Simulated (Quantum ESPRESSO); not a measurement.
# K2Pt (Fm-3m): zone-centre phonons, part 3 of 4

Aim: the zone-centre modes of K2Pt (Fm-3m).

Quantum ESPRESSO 7.5; DFT LDA, scalar-relativistic, plane waves, GBRV ultrasoft pseudopotentials.

So far. Step 6 (Zone-centre analysis): The rule also moves an optical mode by 0.4 cm⁻¹. Step 7 (The LO-TO splitting (1 0 0)): The field moves one mode, from 104 to 129 cm⁻¹; the others stay.

### 9. Linear response at Γ, volume × 0.94

It starts from a fresh copy of the ground state of step 8.

The input, ph.in:

```
phonons
&INPUTPH
  prefix = 'x'
  outdir = './tmp'
  fildyn = 's.dyn'
  tr2_ph = 1.0d-18
  epsil  = .true.
/
0.000000000000 0.000000000000 0.000000000000
```

Started as:

```
$ OMP_NUM_THREADS=1 mpirun -n 4 ph.x -nk 4 -in ph.in > ph.out
```

What it wrote:

```text
[banners, grids, parts of the stress and lines that vanish by symmetry left out]
[banner, memory and clock lines left out]
Program PHONON v.7.5

     ./tmp/x.save/

     IMPORTANT: XC functional enforced from input :
     Exchange-correlation= PZ
                           (   1   1   0   0   0   0   0)
     Any further DFT definition will be discarded
     Please, verify this is what you really want

     G-vector sticks info

     negative rho (up, down):  1.671E-01 0.000E+00
     Reading collected, re-writing distributed wavefunctions in ./tmp/

     Number and degeneracy of irreps per q-point
       N         xq(1)         xq(2)         xq(3)   N irreps
       1   0.000000000   0.000000000   0.000000000       3
        3   3   3

     Calculation of q =    0.0000000   0.0000000   0.0000000

     phonons

     bravais-lattice index     =            0
     lattice parameter (alat)  =       9.4927  a.u.
     unit-cell volume          =     604.8659 (a.u.)^3
     number of atoms/cell      =            3
     number of atomic types    =            2
     kinetic-energy cut-off    =      50.0000  Ry
     charge density cut-off    =     400.0000  Ry
     convergence threshold     =      1.0E-18
     beta                      =       0.7000
     number of iterations used =            4
     Exchange-correlation= PZ
                           (   1   1   0   0   0   0   0)

     celldm(1)=    9.49274  celldm(2)=    0.00000  celldm(3)=    0.00000
     celldm(4)=    0.00000  celldm(5)=    0.00000  celldm(6)=    0.00000

     crystal axes: (cart. coord. in units of alat)
               a(1) = ( -0.7071  0.0000  0.7071 )
               a(2) = (  0.0000  0.7071  0.7071 )
               a(3) = ( -0.7071  0.7071  0.0000 )

     reciprocal axes: (cart. coord. in units 2 pi/alat)
               b(1) = ( -0.7071 -0.7071  0.7071 )
               b(2) = (  0.7071  0.7071  0.7071 )
               b(3) = ( -0.7071  0.7071 -0.7071 )

     Atoms inside the unit cell:

     Cartesian axes

     site n.  atom      mass           positions (alat units)
        1  K      39.0983   tau(    1) = (   -0.35355    0.35355    0.35355  )
        2  K      39.0983   tau(    2) = (   -1.06066    1.06066    1.06066  )
        3  Pt    195.0840   tau(    3) = (    0.00000    0.00000    0.00000  )

     Computing dynamical matrix for
                    q = (   0.0000000   0.0000000   0.0000000 )

     49 Sym.Ops. (with q -> -q+G )

     G cutoff =  913.0256  (  81547 G-vectors)     FFT grid: ( 64, 64, 64)
     G cutoff =  456.5128  (  28811 G-vectors)  smooth grid: ( 45, 45, 45)
     number of k points=    16
                       cart. coord. in units 2pi/alat
        k(    1) = (   0.0000000   0.0000000   0.0000000), wk =   0.0092593
        k(    2) = (  -0.1178511   0.1178511  -0.1178511), wk =   0.0740741
        k(    3) = (  -0.2357023   0.2357023  -0.2357023), wk =   0.0740741
        [... further k-points left out ...]

     PseudoPot. # 1 for K  read from file:
     ./pseudo/K.upf
     Pseudo is Ultrasoft + core correction, Zval =  9.0
     Using radial grid of  841 points,  6 beta functions with:
                l(1) =   0
                l(2) =   0
                l(3) =   1
                l(4) =   1
                l(5) =   2
                l(6) =   2
     Q(r) pseudized with  6 coefficients,  rinner =    1.500   1.500   1.500
                                                       1.500   1.500

     PseudoPot. # 2 for Pt read from file:
     ./pseudo/Pt.upf
     Pseudo is Ultrasoft + core correction, Zval = 16.0
     Using radial grid of  985 points,  6 beta functions with:
                l(1) =   0
                l(2) =   0
                l(3) =   1
                l(4) =   1
                l(5) =   2
                l(6) =   2
     Q(r) pseudized with  8 coefficients,  rinner =    1.300   1.300   1.300
                                                       1.300   1.300

     Mode symmetry, O_h (m-3m)  point group:

     Electric field:
     Dielectric constant
     Born effective charges as d Force / d E

     Atomic displacements:
     There are    3 irreducible representations

     Representation     1      3 modes -  To be done

     Representation     2      3 modes -  To be done

     Representation     3      3 modes -  To be done

     Alpha used in Ewald sum =   2.8000

     negative rho (up, down):  1.671E-01 0.000E+00

     Electric Fields Calculation

      iter #   1   av.it.:  11.0
      thresh= 1.000E-02 alpha_mix =  0.700 |ddv_scf|^2 =  6.138E-07

      iter #   2   av.it.:  19.9
      thresh= 7.835E-05 alpha_mix =  0.700 |ddv_scf|^2 =  6.915E-07

      iter #   3   av.it.:  18.8
      thresh= 8.315E-05 alpha_mix =  0.700 |ddv_scf|^2 =  5.545E-10

      iter #   4   av.it.:  19.6
      thresh= 2.355E-06 alpha_mix =  0.700 |ddv_scf|^2 =  1.700E-11

      iter #   5   av.it.:  19.5
      thresh= 4.123E-07 alpha_mix =  0.700 |ddv_scf|^2 =  6.995E-13

      iter #   6   av.it.:  19.2
      thresh= 8.364E-08 alpha_mix =  0.700 |ddv_scf|^2 =  4.631E-15

      iter #   7   av.it.:  20.0
      thresh= 6.805E-09 alpha_mix =  0.700 |ddv_scf|^2 =  1.804E-17

      iter #   8   av.it.:  19.7
      thresh= 4.248E-10 alpha_mix =  0.700 |ddv_scf|^2 =  5.952E-19

     End of electric fields calculation

          Dielectric constant in cartesian axis

          (       5.234622433      -0.000000000      -0.000000000 )
          (      -0.000000000       5.234622433       0.000000000 )
          (      -0.000000000       0.000000000       5.234622433 )

          Effective charges (d Force / dE) in cartesian axis without acoustic sum rule applied (asr)

           atom    1  K     Mean Z*:        0.85950
      Ex  (        0.85950        0.00000        0.00000 )
      Ey  (        0.00000        0.85950        0.00000 )
      Ez  (        0.00000        0.00000        0.85950 )
           atom    2  K     Mean Z*:        0.85950
      Ex  (        0.85950        0.00000        0.00000 )
      Ey  (        0.00000        0.85950        0.00000 )
      Ez  (        0.00000        0.00000        0.85950 )
           atom    3  Pt    Mean Z*:       -1.72329
      Ex  (       -1.72329        0.00000       -0.00000 )
      Ey  (        0.00000       -1.72329       -0.00000 )
      Ez  (       -0.00000        0.00000       -1.72329 )

          Effective charges Sum: Mean:       -0.00430
             -0.00430        0.00000       -0.00000
              0.00000       -0.00430        0.00000
             -0.00000        0.00000       -0.00430

          Effective charges (d Force / dE) in cartesian axis with asr applied:
           atom    1  K     Mean Z*:        0.86093
      E*x (        0.86093       -0.00000        0.00000 )
      E*y (       -0.00000        0.86093        0.00000 )
      E*z (        0.00000        0.00000        0.86093 )
           atom    2  K     Mean Z*:        0.86093
      E*x (        0.86093        0.00000        0.00000 )
      E*y (        0.00000        0.86093       -0.00000 )
      E*z (        0.00000       -0.00000        0.86093 )
           atom    3  Pt    Mean Z*:       -1.72186
      E*x (       -1.72186       -0.00000       -0.00000 )
      E*y (        0.00000       -1.72186       -0.00000 )
      E*z (       -0.00000        0.00000       -1.72186 )

     Representation #   1 modes #   1   2   3

     Self-consistent Calculation

      iter #   1   av.it.:   9.5
      thresh= 1.000E-02 alpha_mix =  0.700 |ddv_scf|^2 =  2.172E-07

      iter #   2   av.it.:  19.5
      thresh= 4.660E-05 alpha_mix =  0.700 |ddv_scf|^2 =  4.094E-08

      iter #   3   av.it.:  18.9
      thresh= 2.023E-05 alpha_mix =  0.700 |ddv_scf|^2 =  3.376E-11

      iter #   4   av.it.:  19.1
      thresh= 5.810E-07 alpha_mix =  0.700 |ddv_scf|^2 =  8.340E-14

      iter #   5   av.it.:  20.1
      thresh= 2.888E-08 alpha_mix =  0.700 |ddv_scf|^2 =  1.611E-15

      iter #   6   av.it.:  19.5
      thresh= 4.013E-09 alpha_mix =  0.700 |ddv_scf|^2 =  1.800E-17

[...]
End of self-consistent calculation

     Convergence has been achieved

     Representation #   2 modes #   4   5   6

     Self-consistent Calculation

[...]
End of self-consistent calculation

     Convergence has been achieved

     Representation #   3 modes #   7   8   9

     Self-consistent Calculation

[...]
iter #   2   av.it.:  20.8
      thresh= 3.609E-05 alpha_mix =  0.700 |ddv_scf|^2 =  5.194E-08

      iter #   3   av.it.:  20.5
      thresh= 2.279E-05 alpha_mix =  0.700 |ddv_scf|^2 =  4.144E-09

      iter #   4   av.it.:  20.1
      thresh= 6.437E-06 alpha_mix =  0.700 |ddv_scf|^2 =  9.354E-12

      iter #   5   av.it.:  19.5
      thresh= 3.058E-07 alpha_mix =  0.700 |ddv_scf|^2 =  1.524E-14

      iter #   6   av.it.:  20.8
      thresh= 1.234E-08 alpha_mix =  0.700 |ddv_scf|^2 =  3.536E-16

      iter #   7   av.it.:  20.5
      thresh= 1.880E-09 alpha_mix =  0.700 |ddv_scf|^2 =  6.695E-18

      iter #   8   av.it.:  20.4
      thresh= 2.588E-10 alpha_mix =  0.700 |ddv_scf|^2 =  3.279E-20

     End of self-consistent calculation

     Convergence has been achieved

     Number of q in the star =    1
     List of q in the star:
          1   0.000000000   0.000000000   0.000000000

          Dielectric constant in cartesian axis

          (       5.234622433      -0.000000000      -0.000000000 )
          (      -0.000000000       5.234622433       0.000000000 )
          (      -0.000000000       0.000000000       5.234622433 )

          Effective charges (d Force / dE) in cartesian axis without acoustic sum rule applied (asr)

           atom    1  K     Mean Z*:        0.85950
      Ex  (        0.85950        0.00000        0.00000 )
      Ey  (        0.00000        0.85950        0.00000 )
      Ez  (        0.00000        0.00000        0.85950 )
           atom    2  K     Mean Z*:        0.85950
      Ex  (        0.85950        0.00000        0.00000 )
      Ey  (        0.00000        0.85950        0.00000 )
      Ez  (        0.00000        0.00000        0.85950 )
           atom    3  Pt    Mean Z*:       -1.72329
      Ex  (       -1.72329        0.00000       -0.00000 )
      Ey  (        0.00000       -1.72329       -0.00000 )
      Ez  (       -0.00000        0.00000       -1.72329 )

          Effective charges Sum: Mean:       -0.00430
             -0.00430        0.00000       -0.00000
              0.00000       -0.00430        0.00000
             -0.00000        0.00000       -0.00430

          Effective charges (d Force / dE) in cartesian axis with asr applied:
           atom    1  K     Mean Z*:        0.86093
      E*x (        0.86093       -0.00000        0.00000 )
      E*y (       -0.00000        0.86093        0.00000 )
      E*z (        0.00000        0.00000        0.86093 )
           atom    2  K     Mean Z*:        0.86093
      E*x (        0.86093        0.00000        0.00000 )
      E*y (        0.00000        0.86093       -0.00000 )
      E*z (        0.00000       -0.00000        0.86093 )
           atom    3  Pt    Mean Z*:       -1.72186
      E*x (       -1.72186       -0.00000       -0.00000 )
      E*y (        0.00000       -1.72186       -0.00000 )
      E*z (       -0.00000        0.00000       -1.72186 )

     Diagonalizing the dynamical matrix

     q = (    0.000000000   0.000000000   0.000000000 )

 **************************************************************************
     freq (    1) =      -0.207719 [THz] =      -6.928771 [cm-1]
     freq (    2) =      -0.207719 [THz] =      -6.928771 [cm-1]
     freq (    3) =      -0.207719 [THz] =      -6.928771 [cm-1]
     freq (    4) =       3.434459 [THz] =     114.561228 [cm-1]
     freq (    5) =       3.434459 [THz] =     114.561228 [cm-1]
     freq (    6) =       3.434459 [THz] =     114.561228 [cm-1]
     freq (    7) =       4.139223 [THz] =     138.069614 [cm-1]
     freq (    8) =       4.139223 [THz] =     138.069614 [cm-1]
     freq (    9) =       4.139223 [THz] =     138.069614 [cm-1]
 **************************************************************************

     Mode symmetry, O_h (m-3m)  point group:

     freq (   1-   3) =         -6.9  [cm-1]   --> T_1u G_15  G_4- I
     freq (   4-   6) =        114.6  [cm-1]   --> T_1u G_15  G_4- I
     freq (   7-   9) =        138.1  [cm-1]   --> T_2g G_25' G_5+ R
```

Wall time 7.4 min (4 MPI ranks of Arm Neoverse V1, shared host); 30 min of CPU time.

Read from the output:

| Item | Value |
| --- | --- |
| miss of the charge sum rule | 0.004290 e |
| largest acoustic frequency at the zone centre before the sum rule | -6.93 cm⁻¹ |
| highest optical zone-centre mode (no LO-TO term) | 138.1 cm⁻¹ |
| lowest optical zone-centre mode | 114.6 cm⁻¹ |
| mean high-frequency dielectric constant | 5.235 |
| largest Born charge in size (third of the trace) | 1.723 e |

Born charge (rows field, columns displacement), before the sum rule (e), principal values of the symmetric part by kind of site:

| atom | atoms with these values | low | middle | high | mean |
| --- | --- | --- | --- | --- | --- |
| K1 | 2 | 0.86 | 0.86 | 0.86 | 0.86 |
| Pt3 | 1 | -1.72 | -1.72 | -1.72 | -1.72 |

In full for Pt3:

```
-1.72  0.00  0.00
 0.00 -1.72  0.00
 0.00  0.00 -1.72
```

High-frequency dielectric tensor:

```
5.23 0.00 0.00
0.00 5.23 0.00
0.00 0.00 5.23
```

The highest optical mode without the LO-TO term lies at 138.1 cm⁻¹, and the lowest at 114.6 cm⁻¹.

### 10. Ground state, volume × 0.97

The input, scf.in:

```
&CONTROL
  calculation = 'scf'
  prefix      = 'x'
  outdir      = './tmp'
  pseudo_dir  = './pseudo'
  tprnfor     = .true.
  tstress     = .true.
/
&SYSTEM
  ibrav       = 0
  nat         = 3
  ntyp        = 2
  ecutwfc     = 50.0
  ecutrho     = 400.0
  occupations = 'fixed'
  nbnd        = 19
/
&ELECTRONS
  conv_thr         = 1.0d-12
  mixing_beta      = 0.7
  electron_maxstep = 100
/
ATOMIC_SPECIES
 K      39.0983  K.upf
 Pt    195.0840  Pt.upf
CELL_PARAMETERS angstrom
    -3.589429741    0.000000000    3.589429741
     0.000000000    3.589429741    3.589429741
    -3.589429741    3.589429741    0.000000000
ATOMIC_POSITIONS crystal
 K      0.250000000   0.250000000   0.250000000
 K      0.750000000   0.750000000   0.750000000
 Pt     0.000000000   0.000000000   0.000000000
K_POINTS automatic
 6 6 6 0 0 0
```

Started as:

```
$ OMP_NUM_THREADS=1 mpirun -n 4 pw.x -nk 4 -in scf.in > scf.out
```

What it wrote:

```text
[banners, grids, parts of the stress and lines that vanish by symmetry left out]
[banner, memory and clock lines left out]
Program PWSCF v.7.5

[...]
kinetic-energy cutoff     =      50.0000  Ry
     charge density cutoff     =     400.0000  Ry
     scf convergence threshold =      1.0E-12
[...]
Exchange-correlation=  SLA  PZ   NOGX NOGC
                           (   1   1   0   0   0   0   0)
[...]
48 Sym. Ops., with inversion, found
[...]
number of k points=    16
[...]
End of self-consistent calculation
[...]
highest occupied, lowest unoccupied level (ev):     5.3625    6.9697
!    total energy              =    -324.70772673 Ry
[...]
convergence has been achieved in  31 iterations
[...]
atom    1 type  1   force =     0.00000000   -0.00000000   -0.00000000
     atom    2 type  1   force =     0.00000000    0.00000000   -0.00000000
     atom    3 type  2   force =    -0.00000000    0.00000000    0.00000000
     Total force =     0.000000     Total SCF correction =     0.000000
[...]
total   stress  (Ry/bohr**3)                   (kbar)     P=        8.42
[...]
XML data file, charge density, pseudopotentials, collected wavefunctions
```

It took 33 s on 4 MPI ranks; 2.2 min of CPU time.

This step gave:

* volume per atom: 30.83 Å³
* pressure: 0.842 GPa
* gap on the k-mesh: 1.607 eV

### 11. Linear response at Γ, volume × 0.97

It starts from a fresh copy of the ground state of step 10.

ph.in is that of step 9.

Started as:

```
$ OMP_NUM_THREADS=1 mpirun -n 4 ph.x -nk 4 -in ph.in > ph.out
```

What it wrote:

```text
[banners, grids, parts of the stress and lines that vanish by symmetry left out]
[banner, memory and clock lines left out]
Program PHONON v.7.5

[...]
Exchange-correlation= PZ
                           (   1   1   0   0   0   0   0)
[...]
kinetic-energy cut-off    =      50.0000  Ry
     charge density cut-off    =     400.0000  Ry
     convergence threshold     =      1.0E-18
[...]
Exchange-correlation= PZ
                           (   1   1   0   0   0   0   0)
[...]
q = (   0.0000000   0.0000000   0.0000000 )
     49 Sym.Ops. (with q -> -q+G )
     G cutoff =  932.3498  (  84379 G-vectors)     FFT grid: ( 64, 64, 64)
     G cutoff =  466.1749  (  29939 G-vectors)  smooth grid: ( 45, 45, 45)
     number of k points=    16
[...]
Mode symmetry, O_h (m-3m)  point group:
[...]
Dielectric constant
[...]
End of electric fields calculation
          Dielectric constant in cartesian axis
[...]
Effective charges Sum: Mean:       -0.00431
[...]
Effective charges (d Force / dE) in cartesian axis with asr applied:
           atom    1  K     Mean Z*:        0.87962
[...]
atom    2  K     Mean Z*:        0.87962
[...]
atom    3  Pt    Mean Z*:       -1.75925
[...]
q = (    0.000000000   0.000000000   0.000000000 )
[...]
freq (    1) =      -0.230741 [THz] =      -7.696690 [cm-1]
     freq (    2) =      -0.230741 [THz] =      -7.696690 [cm-1]
     freq (    3) =      -0.230741 [THz] =      -7.696690 [cm-1]
     freq (    4) =       3.261651 [THz] =     108.796964 [cm-1]
     freq (    5) =       3.261651 [THz] =     108.796964 [cm-1]
     freq (    6) =       3.261651 [THz] =     108.796964 [cm-1]
     freq (    7) =       3.977578 [THz] =     132.677733 [cm-1]
     freq (    8) =       3.977578 [THz] =     132.677733 [cm-1]
     freq (    9) =       3.977578 [THz] =     132.677733 [cm-1]
[...]
Mode symmetry, O_h (m-3m)  point group:
     freq (   1-   3) =         -7.7  [cm-1]   --> T_1u G_15  G_4- I
     freq (   4-   6) =        108.8  [cm-1]   --> T_1u G_15  G_4- I
     freq (   7-   9) =        132.7  [cm-1]   --> T_2g G_25' G_5+ R
```

Run time: 7.5 min. Hardware: 4 MPI ranks.

This step gave:

```yaml
miss_of_the_charge_sum_rule: 0.004300 e
largest_acoustic_frequency_at_the_zone_centre_before_the_sum_rule: -7.7 cm⁻¹
highest_optical_zone_centre_mode_no_lo_to_term: 132.7 cm⁻¹
lowest_optical_zone_centre_mode: 108.8 cm⁻¹
mean_high_frequency_dielectric_constant: 5.187
largest_born_charge_in_size_third_of_the_trace: 1.761 e
```

Born charge (rows field, columns displacement), before the sum rule (e), principal values of the symmetric part by kind of site:

| atom | atoms with these values | low | middle | high | mean |
| --- | --- | --- | --- | --- | --- |
| K1 | 2 | 0.88 | 0.88 | 0.88 | 0.88 |
| Pt3 | 1 | -1.76 | -1.76 | -1.76 | -1.76 |

In full for K1:

```
0.88 0.00 0.00
0.00 0.88 0.00
0.00 0.00 0.88
```

The highest optical mode without the LO-TO term lies at 132.7 cm⁻¹, -5.4 from the run before, and the lowest at 108.8 cm⁻¹.

### 12. Self-consistent run for the response, volume × 1.03

Changes to scf.in since step 10:

```diff
@@ -26,5 +26,5 @@
 CELL_PARAMETERS angstrom
-    -3.589429741    0.000000000    3.589429741
-     0.000000000    3.589429741    3.589429741
-    -3.589429741    3.589429741    0.000000000
+    -3.661963015    0.000000000    3.661963015
+     0.000000000    3.661963015    3.661963015
+    -3.661963015    3.661963015    0.000000000
 ATOMIC_POSITIONS crystal
```

Started as:

```
$ OMP_NUM_THREADS=1 mpirun -n 4 pw.x -nk 4 -in scf.in > scf.out
```

What it wrote:

```text
[banners, grids, parts of the stress and lines that vanish by symmetry left out]
[banner, memory and clock lines left out]
Program PWSCF v.7.5

[...]
kinetic-energy cutoff     =      50.0000  Ry
     charge density cutoff     =     400.0000  Ry
     scf convergence threshold =      1.0E-12
[...]
Exchange-correlation=  SLA  PZ   NOGX NOGC
                           (   1   1   0   0   0   0   0)
[...]
48 Sym. Ops., with inversion, found
[...]
number of k points=    16
[...]
End of self-consistent calculation
[...]
highest occupied, lowest unoccupied level (ev):     4.8917    6.3768
!    total energy              =    -324.70827271 Ry
[...]
convergence has been achieved in  27 iterations
[...]
atom    1 type  1   force =     0.00000000    0.00000000    0.00000000
     atom    2 type  1   force =    -0.00000000   -0.00000000   -0.00000000
     atom    3 type  2   force =     0.00000000    0.00000000    0.00000000
     Total force =     0.000000     Total SCF correction =     0.000000
[...]
total   stress  (Ry/bohr**3)                   (kbar)     P=       -4.68
[...]
XML data file, charge density, pseudopotentials, collected wavefunctions
```

Elapsed: 29 s, on 4 MPI ranks.

Read from the output:

```yaml
volume_per_atom: 32.74 Å³
pressure: -0.4680 GPa
gap_on_the_k_mesh: 1.485 eV
```

(Continued in part 4 of 4.)

[Host names and launcher messages were left out of these logs when they were recorded.]

[Logs are printed without paths, hosts, clocks, repeated set-up lines and the standing remarks that a program may print on its own settings, such as how far it seeks lower states.]

[Hosts, paths, dates, database ids (printed as entryN), source tags and the programs' standing remarks are cut or masked in the printed files.]
